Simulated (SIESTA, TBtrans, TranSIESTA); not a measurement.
# Au chain with one bond drawn out by 2.0 Å: electron transport, part 3 of 4

Aim: the current through Au chain with one bond drawn out by 2.0 Å as the bias grows, with the potential solved under bias. The current runs along the third cell vector; the first and last atoms are layers of the leads.

SIESTA 5.4.2, TranSIESTA 5.4.2 and TBtrans 5.4.2; PBE, numerical atomic orbitals (DZP), PseudoDojo norm-conserving files converted to PSML; Green functions with half-infinite leads (the session's first sound run).

So far, transmission at the Fermi level: step 4 (T(E) at 0 V, case first run) 0.111. Also open channels of the lead: step 4 1.000.

### 6. Transmission and current under bias, bias 0.25 V

This step: PBE, numerical atomic orbitals (DZP), PseudoDojo norm-conserving files converted to PSML; open system by non-equilibrium Green functions (TBtrans 5.4.2).

The transmission is formed anew from the Hamiltonian under bias, and the current is its integral weighted by the difference of the leads' Fermi functions.

File TBT.fdf:

```
TS.Voltage 0.25 eV
%block TBT.k
  1 0 0 0.0
  0 1 0 0.0
  0 0 1 0.0
%endblock TBT.k
%block TBT.Contour.line
  from -2.0125 eV to 2.0125 eV
  delta 0.025 eV
  method mid-rule
%endblock TBT.Contour.line
TBT.T.Bulk true
TBT.DOS.Gf true
TBT.T.Eig 3
TBT.Elecs.Eta 0.0001 eV
TBT.DOS.A true
TBT.Current.Orb true
%include DEV.fdf
```

The run is started by

```bash
$ OMP_NUM_THREADS=1 mpirun -n 4 tbtrans TBT.fdf > main.tbt0.25.out
```

The log of the run:

```text
[set-up: chosen lines alone; mixer, timer, moment and ruler lines and repeats of a warning are left out throughout]
                           *  WELCOME TO TBtrans  *
reinit: Reading from file TBT.fdf
reinit: System Label: DEV
tbt: Number of transport k-points = 1
tbt: Electronic temperature (reference)             =  300.0000 K
tbt: Voltage                                        =    0.2500 Volts
tbt:           >> Electrodes <<
tbt: >> Left
tbt:   Chemical shift                               =    0.125000 eV
tbt:   Electronic temperature                       =  300.000000 K
tbt:   Electrode self-energy imaginary Eta          =  0.1000E-03 eV
tbt: >> Right
tbt:   Chemical shift                               =   -0.125000 eV
tbt:   Electronic temperature                       =  300.000000 K
tbt:   Electrode self-energy imaginary Eta          =  0.1000E-03 eV
ts:              >> TBtrans contour <<
 Left principal cell is perfect!
 Right principal cell is perfect!
Region (4): [A]-device
  [ 4 -- 7 ]
  [ 1 -- 3 ]
  [ 4 -- 5 ]
  [ 8 -- 10 ]
  [ 6 -- 7 ]
Region (4): [TRI] device region
tbt: [memory] sum of electrode and sparse: 586.750 kB
tbt: Estimated file size of DEV.TBT.nc: 2.156 MB
[...]
Currents (ensure entire Fermi function window):
Left -> Right, V [V] / I [A]: 0.250000     V / 0.117734E-05 A
Left -> Right, V [V] / P [W]: 0.250000     V / -.153588E-06 W
```

Run time: 1.6 s. Hardware: 4 MPI ranks of Arm Neoverse V1, shared host; peak memory 0.19 GiB.

Numbers from this step:

```
transmission at the Fermi level : 0.1515
current                         : 2.35e-6 A, both spins
```

One spin; bias 0.25 V. Transmission against energy, zero at the mean Fermi level:

| energy (eV) | transmission |
| --- | --- |
| -2.000 | 0.00693 |
| -1.900 | 0.00710 |
| -1.800 | 0.00716 |
| -1.700 | 0.00710 |
| -1.600 | 0.00692 |
| -1.500 | 0.00659 |
| -1.400 | 0.00613 |
| -1.300 | 0.00552 |
| -1.200 | 0.00473 |
| -1.100 | 0.00577 |
| -1.000 | 0.00815 |
| -0.900 | 0.0121 |
| -0.800 | 0.0237 |
| -0.700 | 0.0402 |
| -0.600 | 0.0645 |
| -0.500 | 0.0930 |
| -0.400 | 0.118 |
| -0.300 | 0.142 |
| -0.250 | 0.406 |
| -0.200 | 0.126 |
| -0.100 | 0.123 |
| 0.000 | 0.152 |
| 0.100 | 0.108 |
| 0.200 | 0.105 |
| 0.300 | 0.104 |
| 0.400 | 0.104 |
| 0.500 | 0.104 |
| 0.600 | 0.104 |
| 0.700 | 0.104 |
| 0.800 | 0.105 |
| 0.900 | 0.106 |
| 1.000 | 0.107 |
| 1.100 | 0.109 |
| 1.200 | 0.111 |
| 1.300 | 0.113 |
| 1.400 | 0.115 |
| 1.500 | 0.117 |
| 1.600 | 0.120 |
| 1.700 | 0.123 |
| 1.800 | 0.126 |
| 1.900 | 0.130 |
| 2.000 | 0.133 |

The current is 2.35 μA for both spins, so I/V is 0.122 G0. TBtrans prints one spin, half of that. By hand: Landauer's sum over the window from -0.125 to 0.125 eV: T at five even points is 0.123, 0.126, 0.152, 0.110, 0.107, Simpson's rule gives a mean of 0.123, and I ≈ 77.48 µS × 0.123 × 0.25 V = 2.38 μA, with sharp Fermi edges.

### 7. The open system under bias, bias 0.5 V

This step: PBE, numerical atomic orbitals (DZP), PseudoDojo norm-conserving files converted to PSML; open system by non-equilibrium Green functions (TranSIESTA 5.4.2).

The bias moves on to 0.5 V from the last converged density.

File DEV.fdf:

```
SystemLabel DEV
NumberOfAtoms 10
NumberOfSpecies 1
%block ChemicalSpeciesLabel
  1 79 Au
%endblock ChemicalSpeciesLabel
LatticeConstant 1.0 Ang
%block LatticeVectors
  9.000000 0.000000 0.000000
  0.000000 9.000000 0.000000
  0.000000 0.000000 28.000000
%endblock LatticeVectors
AtomicCoordinatesFormat Ang
%block AtomicCoordinatesAndAtomicSpecies
  4.500000 4.500000 1.300000 1
  4.500000 4.500000 3.900000 1
  4.500000 4.500000 6.500000 1
  4.500000 4.500000 9.100000 1
  4.500000 4.500000 11.700000 1
  4.500000 4.500000 16.300000 1
  4.500000 4.500000 18.900000 1
  4.500000 4.500000 21.500000 1
  4.500000 4.500000 24.100000 1
  4.500000 4.500000 26.700000 1
%endblock AtomicCoordinatesAndAtomicSpecies
XC.Functional GGA
XC.Authors PBE
PAO.BasisSize DZP
PAO.EnergyShift 0.01 Ry
PAO.SplitNorm 0.15
Mesh.Cutoff 300 Ry
ElectronicTemperature 300 K
Spin non-polarized
MaxSCFIterations 120
SCF.MustConverge true
SCF.DM.Tolerance 0.002
SCF.H.Tolerance 0.03 eV
TS.SCF.DM.Tolerance 0.0001
TS.SCF.H.Tolerance 3.675e-04 Ry
SCF.Mixer.Method Pulay
SCF.Mixer.Weight 0.1
SCF.Mixer.History 4
WriteMullikenPop 1
%block kgrid.MonkhorstPack
  1 0 0 0.0
  0 1 0 0.0
  0 0 6 0.0
%endblock kgrid.MonkhorstPack
%block TS.Elecs
  Left
  Right
%endblock TS.Elecs
%block TS.Elec.Left
  HS ELEC.TSHS
  chemical-potential Left
  semi-inf-direction -A3
  electrode-position 1
  bulk true
  Eta 0.0001 eV
  Out-of-core true
  tbt.Out-of-core false
%endblock TS.Elec.Left
%block TS.Elec.Right
  HS ELEC.TSHS
  chemical-potential Right
  semi-inf-direction +A3
  electrode-position end -1
  bulk true
  Eta 0.0001 eV
  Out-of-core true
  tbt.Out-of-core false
%endblock TS.Elec.Right
%block TS.ChemPots
  Left
  Right
%endblock TS.ChemPots
%block TS.ChemPot.Left
  mu V/2
  contour.eq
    begin
      C-Left
      T-Left
    end
%endblock TS.ChemPot.Left
%block TS.Contour.C-Left
  part circle
  from -130.0 eV + V/2 to -10 kT + V/2
  points 40
  method g-legendre
%endblock TS.Contour.C-Left
%block TS.Contour.T-Left
  part tail
  from prev to inf
  points 10
  method g-fermi
%endblock TS.Contour.T-Left
%block TS.ChemPot.Right
  mu -V/2
  contour.eq
    begin
      C-Right
      T-Right
    end
%endblock TS.ChemPot.Right
%block TS.Contour.C-Right
  part circle
  from -130.0 eV - V/2 to -10 kT - V/2
  points 40
  method g-legendre
%endblock TS.Contour.C-Right
%block TS.Contour.T-Right
  part tail
  from prev to inf
  points 10
  method g-fermi
%endblock TS.Contour.T-Right
TS.Elecs.Neglect.Principal true
TS.Contours.Eq.Pole 2.5 eV
%block TS.Contours.nEq
  neq
%endblock TS.Contours.nEq
%block TS.Contour.nEq.neq
  part line
  from -|V|/2 - 5 kT to |V|/2 + 5 kT
  delta 0.02 eV
  method mid-rule
%endblock TS.Contour.nEq.neq
SaveElectrostaticPotential true
DM.UseSaveDM true
SolutionMethod transiesta
TS.Voltage 0.5 eV
TS.SCF.dQ.Converge false
TS.Contours.nEq.Eta 0.005 eV
```

The run is started by

```bash
$ OMP_NUM_THREADS=1 mpirun -n 4 siesta DEV.fdf > main.scf0.5.out
```

The log of the run:

```text
[...]
initatomlists: Number of atoms, orbitals, and projectors:     10   190   250
siesta: k-grid: Number of k-points = 4
ts: Voltage                                         =    0.5000 Volts
Attempting to read DM, EDM from TSDE file... Succeeded...
InitMesh: MESH = 96 x 96 x 300 = 2764800
[...]
iscf     Eharris(eV)        E_KS(eV)     FreeEng(eV)     dDmax    Ef(eV) dHmax(eV)
[...]
ts-scf:   11   -47682.610060   -47682.609958   -47682.609958  0.000349 -5.251107  0.001085
ts-q:    75.593    56.578     0.407    56.578     0.400  0.110E-01
[...]
ts-q:    75.593    56.578     0.407    56.578     0.400  0.110E-01
ts-scf:   14   -47682.610061   -47682.610072   -47682.610072  0.000067 -5.251107  0.000250
[...]
SCF Convergence by DM+H criterion
max |DM_out - DM_in|         :     0.0000670762
max |H_out - H_in|      (eV) :     0.0002501968
     Q(TS) - Q(dev)          :     0.0110056878
SCF cycle converged after 14 iterations
Total charge                  [Q]  :    190.01101
Excess charge                [dQ]  :  1.10057E-02
siesta:         Total =  -40287.595385
siesta:         Fermi =      -5.251107
dhscf: Vacuum level (max, mean) =    0.351142   -0.006125 eV
Job completed
```

Wall time 11 s (4 MPI ranks); peak memory 0.96 GiB.

Electrostatic, mean over the points within 1.5 Å of the atoms' projections. The potential energy less that at 0 V, bias 0.5 V by z:

| z (Å) | potential energy less that at 0 V, bias 0.5 V (eV) |
| --- | --- |
| 0 | 0.250 |
| 1 | 0.244 |
| 2 | 0.238 |
| 3 | 0.233 |
| 4 | 0.228 |
| 5 | 0.225 |
| 6 | 0.226 |
| 7 | 0.237 |
| 8 | 0.228 |
| 9 | 0.194 |
| 10 | 0.203 |
| 11 | 0.235 |
| 12 | 0.249 |
| 13 | 0.155 |
| 14 | -0.00770 |
| 15 | -0.167 |
| 16 | -0.254 |
| 17 | -0.239 |
| 18 | -0.215 |
| 19 | -0.213 |
| 20 | -0.233 |
| 21 | -0.237 |
| 22 | -0.228 |
| 23 | -0.227 |
| 24 | -0.230 |
| 25 | -0.235 |
| 26 | -0.240 |
| 27 | -0.246 |

The open region is not held to a fixed charge; it ends 0.011 electron over neutrality, which is small.

### 8. Transmission and current under bias, bias 0.5 V

This step: PBE, numerical atomic orbitals (DZP), PseudoDojo norm-conserving files converted to PSML; open system by non-equilibrium Green functions (TBtrans 5.4.2).

Edit TBT.fdf of step 6 so:

```diff
@@ -1,2 +1,2 @@
-TS.Voltage 0.25 eV
+TS.Voltage 0.5 eV
 %block TBT.k
```

The run is started by

```bash
$ OMP_NUM_THREADS=1 mpirun -n 4 tbtrans TBT.fdf > main.tbt0.5.out
```

The log of the run:

```text
[set-up: chosen lines alone; mixer, timer, moment and ruler lines and repeats of a warning are left out throughout]
                           *  WELCOME TO TBtrans  *
reinit: Reading from file TBT.fdf
reinit: System Label: DEV
tbt: Number of transport k-points = 1
tbt: Electronic temperature (reference)             =  300.0000 K
tbt: Voltage                                        =    0.5000 Volts
tbt:           >> Electrodes <<
tbt: >> Left
tbt:   Chemical shift                               =    0.250000 eV
tbt:   Electronic temperature                       =  300.000000 K
[...]
tbt:   Chemical shift                               =   -0.250000 eV
tbt:   Electronic temperature                       =  300.000000 K
tbt:   Electrode self-energy imaginary Eta          =  0.1000E-03 eV
ts:              >> TBtrans contour <<
 Left principal cell is perfect!
 Right principal cell is perfect!
Region (4): [A]-device
  [ 4 -- 7 ]
  [ 1 -- 3 ]
  [ 4 -- 5 ]
  [ 8 -- 10 ]
  [ 6 -- 7 ]
Region (4): [TRI] device region
tbt: [memory] sum of electrode and sparse: 586.750 kB
tbt: Estimated file size of DEV.TBT.nc: 2.156 MB
[...]
Currents (ensure entire Fermi function window):
Left -> Right, V [V] / I [A]: 0.500000     V / 0.221782E-05 A
Left -> Right, V [V] / P [W]: 0.500000     V / -.549346E-06 W
```

Elapsed: 1.6 s, on 4 MPI ranks; peak memory 0.19 GiB.

One spin; bias 0.5 V. Transmission against energy, zero at the mean Fermi level:

energy (eV), transmission and a bar:
```
   -2.000      0.007 
   -1.900      0.007 
   -1.800      0.007 
   -1.700      0.007 
   -1.600      0.007 
   -1.500      0.006 
   -1.400      0.006 
   -1.300      0.005 
   -1.200      0.006 
   -1.100      0.009 #
   -1.000      0.014 #
   -0.900      0.021 ##
   -0.800      0.028 ###
   -0.700      0.041 #####
   -0.600      0.057 ########
   -0.500      0.079 ###########
   -0.400      0.119 #################
   -0.375      0.207 ##############################
   -0.300      0.104 ###############
   -0.200      0.109 ###############
   -0.100      0.113 ################
    0.000      0.117 #################
    0.100      0.127 ##################
    0.125      0.137 ####################
    0.200      0.108 ###############
    0.300      0.106 ###############
    0.400      0.105 ###############
    0.500      0.105 ###############
    0.600      0.105 ###############
    0.700      0.106 ###############
    0.800      0.106 ###############
    0.900      0.107 ###############
    1.000      0.108 ###############
    1.100      0.110 ################
    1.200      0.111 ################
    1.300      0.113 ################
    1.400      0.115 ################
    1.500      0.118 #################
    1.600      0.120 #################
    1.700      0.123 ##################
    1.800      0.127 ##################
    1.900      0.130 ###################
    2.000      0.134 ###################
```

The current is 4.44 μA for both spins, so I/V is 0.114 G0. TBtrans prints one spin, half of that.

### 9. The open system under bias, bias 0.75 V

This step: PBE, numerical atomic orbitals (DZP), PseudoDojo norm-conserving files converted to PSML; open system by non-equilibrium Green functions (TranSIESTA 5.4.2).

The bias moves on to 0.75 V from the last converged density.

Edit DEV.fdf of step 7 so:

```diff
@@ -130,3 +130,3 @@
 SolutionMethod transiesta
-TS.Voltage 0.5 eV
+TS.Voltage 0.75 eV
 TS.SCF.dQ.Converge false
```

The run is started by

```bash
$ OMP_NUM_THREADS=1 mpirun -n 4 siesta DEV.fdf > main.scf0.75.out
```

The log of the run:

```text
[...]
initatomlists: Number of atoms, orbitals, and projectors:     10   190   250
siesta: k-grid: Number of k-points = 4
ts: Voltage                                         =    0.7500 Volts
Attempting to read DM, EDM from TSDE file... Succeeded...
InitMesh: MESH = 96 x 96 x 300 = 2764800
[...]
iscf     Eharris(eV)        E_KS(eV)     FreeEng(eV)     dDmax    Ef(eV) dHmax(eV)
[...]
ts-scf:   11   -47682.581726   -47682.582046   -47682.582046  0.000377 -5.251107  0.000959
ts-q:    75.592    56.578     0.409    56.578     0.399  0.101E-01
[...]
ts-q:    75.592    56.578     0.409    56.578     0.399  0.101E-01
ts-scf:   14   -47682.582228   -47682.582135   -47682.582135  0.000064 -5.251107  0.000203
[...]
SCF Convergence by DM+H criterion
max |DM_out - DM_in|         :     0.0000642965
max |H_out - H_in|      (eV) :     0.0002031736
     Q(TS) - Q(dev)          :     0.0101454417
SCF cycle converged after 14 iterations
Total charge                  [Q]  :    190.01015
Excess charge                [dQ]  :  1.01454E-02
siesta:         Total =  -40287.567448
siesta:         Fermi =      -5.251107
dhscf: Vacuum level (max, mean) =    0.476144   -0.008040 eV
Job completed
```

Wall time 11 s (4 MPI ranks); peak memory 0.95 GiB.

Electrostatic, mean over the points within 1.5 Å of the atoms' projections. Table of potential energy less that at 0 V, bias 0.75 V by z:

| z (Å) | potential energy less that at 0 V, bias 0.75 V (eV) |
| --- | --- |
| 0 | 0.375 |
| 1 | 0.366 |
| 2 | 0.358 |
| 3 | 0.349 |
| 4 | 0.342 |
| 5 | 0.337 |
| 6 | 0.340 |
| 7 | 0.356 |
| 8 | 0.344 |
| 9 | 0.294 |
| 10 | 0.305 |
| 11 | 0.350 |
| 12 | 0.370 |
| 13 | 0.233 |
| 14 | -0.0150 |
| 15 | -0.255 |
| 16 | -0.385 |
| 17 | -0.361 |
| 18 | -0.327 |
| 19 | -0.327 |
| 20 | -0.352 |
| 21 | -0.357 |
| 22 | -0.344 |
| 23 | -0.342 |
| 24 | -0.346 |
| 25 | -0.353 |
| 26 | -0.360 |
| 27 | -0.369 |

The open region is not held to a fixed charge; it ends 0.010 electron over neutrality, which is small.

### 10. Transmission and current under bias, bias 0.75 V

This step: PBE, numerical atomic orbitals (DZP), PseudoDojo norm-conserving files converted to PSML; open system by non-equilibrium Green functions (TBtrans 5.4.2).

Edit TBT.fdf of step 8 so:

```diff
@@ -1,2 +1,2 @@
-TS.Voltage 0.5 eV
+TS.Voltage 0.75 eV
 %block TBT.k
```

The run is started by

```bash
$ OMP_NUM_THREADS=1 mpirun -n 4 tbtrans TBT.fdf > main.tbt0.75.out
```

The log of the run:

```text
[set-up: chosen lines alone; mixer, timer, moment and ruler lines and repeats of a warning are left out throughout]
                           *  WELCOME TO TBtrans  *
reinit: Reading from file TBT.fdf
reinit: System Label: DEV
tbt: Number of transport k-points = 1
tbt: Electronic temperature (reference)             =  300.0000 K
tbt: Voltage                                        =    0.7500 Volts
tbt:           >> Electrodes <<
tbt: >> Left
tbt:   Chemical shift                               =    0.375000 eV
tbt:   Electronic temperature                       =  300.000000 K
[...]
tbt:   Chemical shift                               =   -0.375000 eV
tbt:   Electronic temperature                       =  300.000000 K
tbt:   Electrode self-energy imaginary Eta          =  0.1000E-03 eV
ts:              >> TBtrans contour <<
 Left principal cell is perfect!
 Right principal cell is perfect!
Region (4): [A]-device
  [ 4 -- 7 ]
  [ 1 -- 3 ]
  [ 4 -- 5 ]
  [ 8 -- 10 ]
  [ 6 -- 7 ]
Region (4): [TRI] device region
tbt: [memory] sum of electrode and sparse: 586.750 kB
tbt: Estimated file size of DEV.TBT.nc: 2.156 MB
[...]
Currents (ensure entire Fermi function window):
Left -> Right, V [V] / I [A]: 0.750000     V / 0.302707E-05 A
Left -> Right, V [V] / P [W]: 0.750000     V / -.106063E-05 W
```

It took 1.6 s on 4 MPI ranks; peak memory 0.19 GiB.

One spin; bias 0.75 V. Transmission against energy, zero at the mean Fermi level:

| energy (eV) | transmission |
| --- | --- |
| -2.000 | 0.00635 |
| -1.900 | 0.00645 |
| -1.800 | 0.00644 |
| -1.700 | 0.00629 |
| -1.600 | 0.00600 |
| -1.500 | 0.00554 |
| -1.400 | 0.00482 |
| -1.300 | 0.00685 |
| -1.200 | 0.00969 |
| -1.100 | 0.0151 |
| -1.000 | 0.0234 |
| -0.900 | 0.0319 |
| -0.800 | 0.0367 |
| -0.700 | 0.0368 |
| -0.600 | 0.0479 |
| -0.500 | 0.0818 |
| -0.400 | 0.0697 |
| -0.300 | 0.0826 |
| -0.200 | 0.0951 |
| -0.100 | 0.104 |
| 0.000 | 0.110 |
| 0.100 | 0.113 |
| 0.200 | 0.119 |
| 0.250 | 0.127 |
| 0.300 | 0.111 |
| 0.400 | 0.108 |
| 0.500 | 0.108 |
| 0.600 | 0.107 |
| 0.700 | 0.108 |
| 0.800 | 0.108 |
| 0.900 | 0.109 |
| 1.000 | 0.110 |
| 1.100 | 0.111 |
| 1.200 | 0.113 |
| 1.300 | 0.115 |
| 1.400 | 0.117 |
| 1.500 | 0.119 |
| 1.600 | 0.121 |
| 1.700 | 0.124 |
| 1.800 | 0.127 |
| 1.900 | 0.131 |
| 2.000 | 0.134 |

The current is 6.05 μA for both spins, so I/V is 0.104 G0. TBtrans prints one spin, half of that.

### 11. Transmission and current under bias, bias 1 V

The self-consistent run for this step, of the same form as before, is left out; it ended after 14 cycles with 0.0092 electron out of balance.

Edit TBT.fdf of step 10 so:

```diff
@@ -1,2 +1,2 @@
-TS.Voltage 0.75 eV
+TS.Voltage 1.0 eV
 %block TBT.k
```

The run is started by

```bash
$ OMP_NUM_THREADS=1 mpirun -n 4 tbtrans TBT.fdf > main.tbt1.out
```

The log of the run:

```text
[set-up: chosen lines alone; mixer, timer, moment and ruler lines and repeats of a warning are left out throughout]
                           *  WELCOME TO TBtrans  *
reinit: Reading from file TBT.fdf
reinit: System Label: DEV
tbt: Number of transport k-points = 1
tbt: Electronic temperature (reference)             =  300.0000 K
tbt: Voltage                                        =    1.0000 Volts
tbt:           >> Electrodes <<
tbt: >> Left
tbt:   Chemical shift                               =    0.500000 eV
tbt:   Electronic temperature                       =  300.000000 K
[...]
tbt:   Chemical shift                               =   -0.500000 eV
tbt:   Electronic temperature                       =  300.000000 K
tbt:   Electrode self-energy imaginary Eta          =  0.1000E-03 eV
ts:              >> TBtrans contour <<
 Left principal cell is perfect!
 Right principal cell is perfect!
Region (4): [A]-device
  [ 4 -- 7 ]
  [ 1 -- 3 ]
  [ 4 -- 5 ]
  [ 8 -- 10 ]
  [ 6 -- 7 ]
Region (4): [TRI] device region
tbt: [memory] sum of electrode and sparse: 586.750 kB
tbt: Estimated file size of DEV.TBT.nc: 2.156 MB
[...]
Currents (ensure entire Fermi function window):
Left -> Right, V [V] / I [A]:  1.00000     V / 0.359753E-05 A
Left -> Right, V [V] / P [W]:  1.00000     V / -.154697E-05 W
```

The job ended after 1.8 s (4 MPI ranks; peak memory 0.2 GiB).

One spin; bias 1 V. The transmission by energy, zero at the mean Fermi level:

energy (eV), transmission and a bar:
```
   -2.000      0.006 
   -1.900      0.006 
   -1.800      0.006 
   -1.700      0.006 
   -1.600      0.005 
   -1.500      0.005 
   -1.400      0.007 
   -1.300      0.010 #
   -1.200      0.016 ###
   -1.100      0.025 #####
   -1.000      0.034 #######
   -0.900      0.040 ########
   -0.800      0.041 ########
   -0.700      0.040 ########
   -0.600      0.039 ########
   -0.500      0.040 ########
   -0.400      0.054 ###########
   -0.300      0.068 ###############
   -0.200      0.082 ##################
   -0.100      0.093 ####################
    0.000      0.102 ######################
    0.100      0.108 ########################
    0.200      0.112 #########################
    0.300      0.116 ##########################
    0.375      0.123 ###########################
    0.400      0.114 #########################
    0.500      0.111 ########################
    0.600      0.111 ########################
    0.700      0.111 ########################
    0.800      0.111 ########################
    0.900      0.111 ########################
    1.000      0.112 #########################
    1.100      0.113 #########################
    1.200      0.115 #########################
    1.300      0.116 ##########################
    1.400      0.118 ##########################
    1.500      0.120 ###########################
    1.600      0.123 ###########################
    1.700      0.125 ############################
    1.800      0.128 ############################
    1.900      0.132 #############################
    2.000      0.135 ##############################
```

The current is 7.20 μA for both spins, so I/V is 0.0929 G0. TBtrans prints one spin, half of that.

(Part 3 of 4 ends here.)

[Logs are printed without paths, hosts, clocks, repeated set-up lines and the standing remarks that a program may print on its own settings, such as how far it seeks lower states.]

[Hosts, paths, dates, database ids (printed as entryN), source tags and the programs' standing remarks are cut or masked in the printed files.]

[The hand estimate by Mott's formula is printed only where it lies within 25 % of the full integral.]
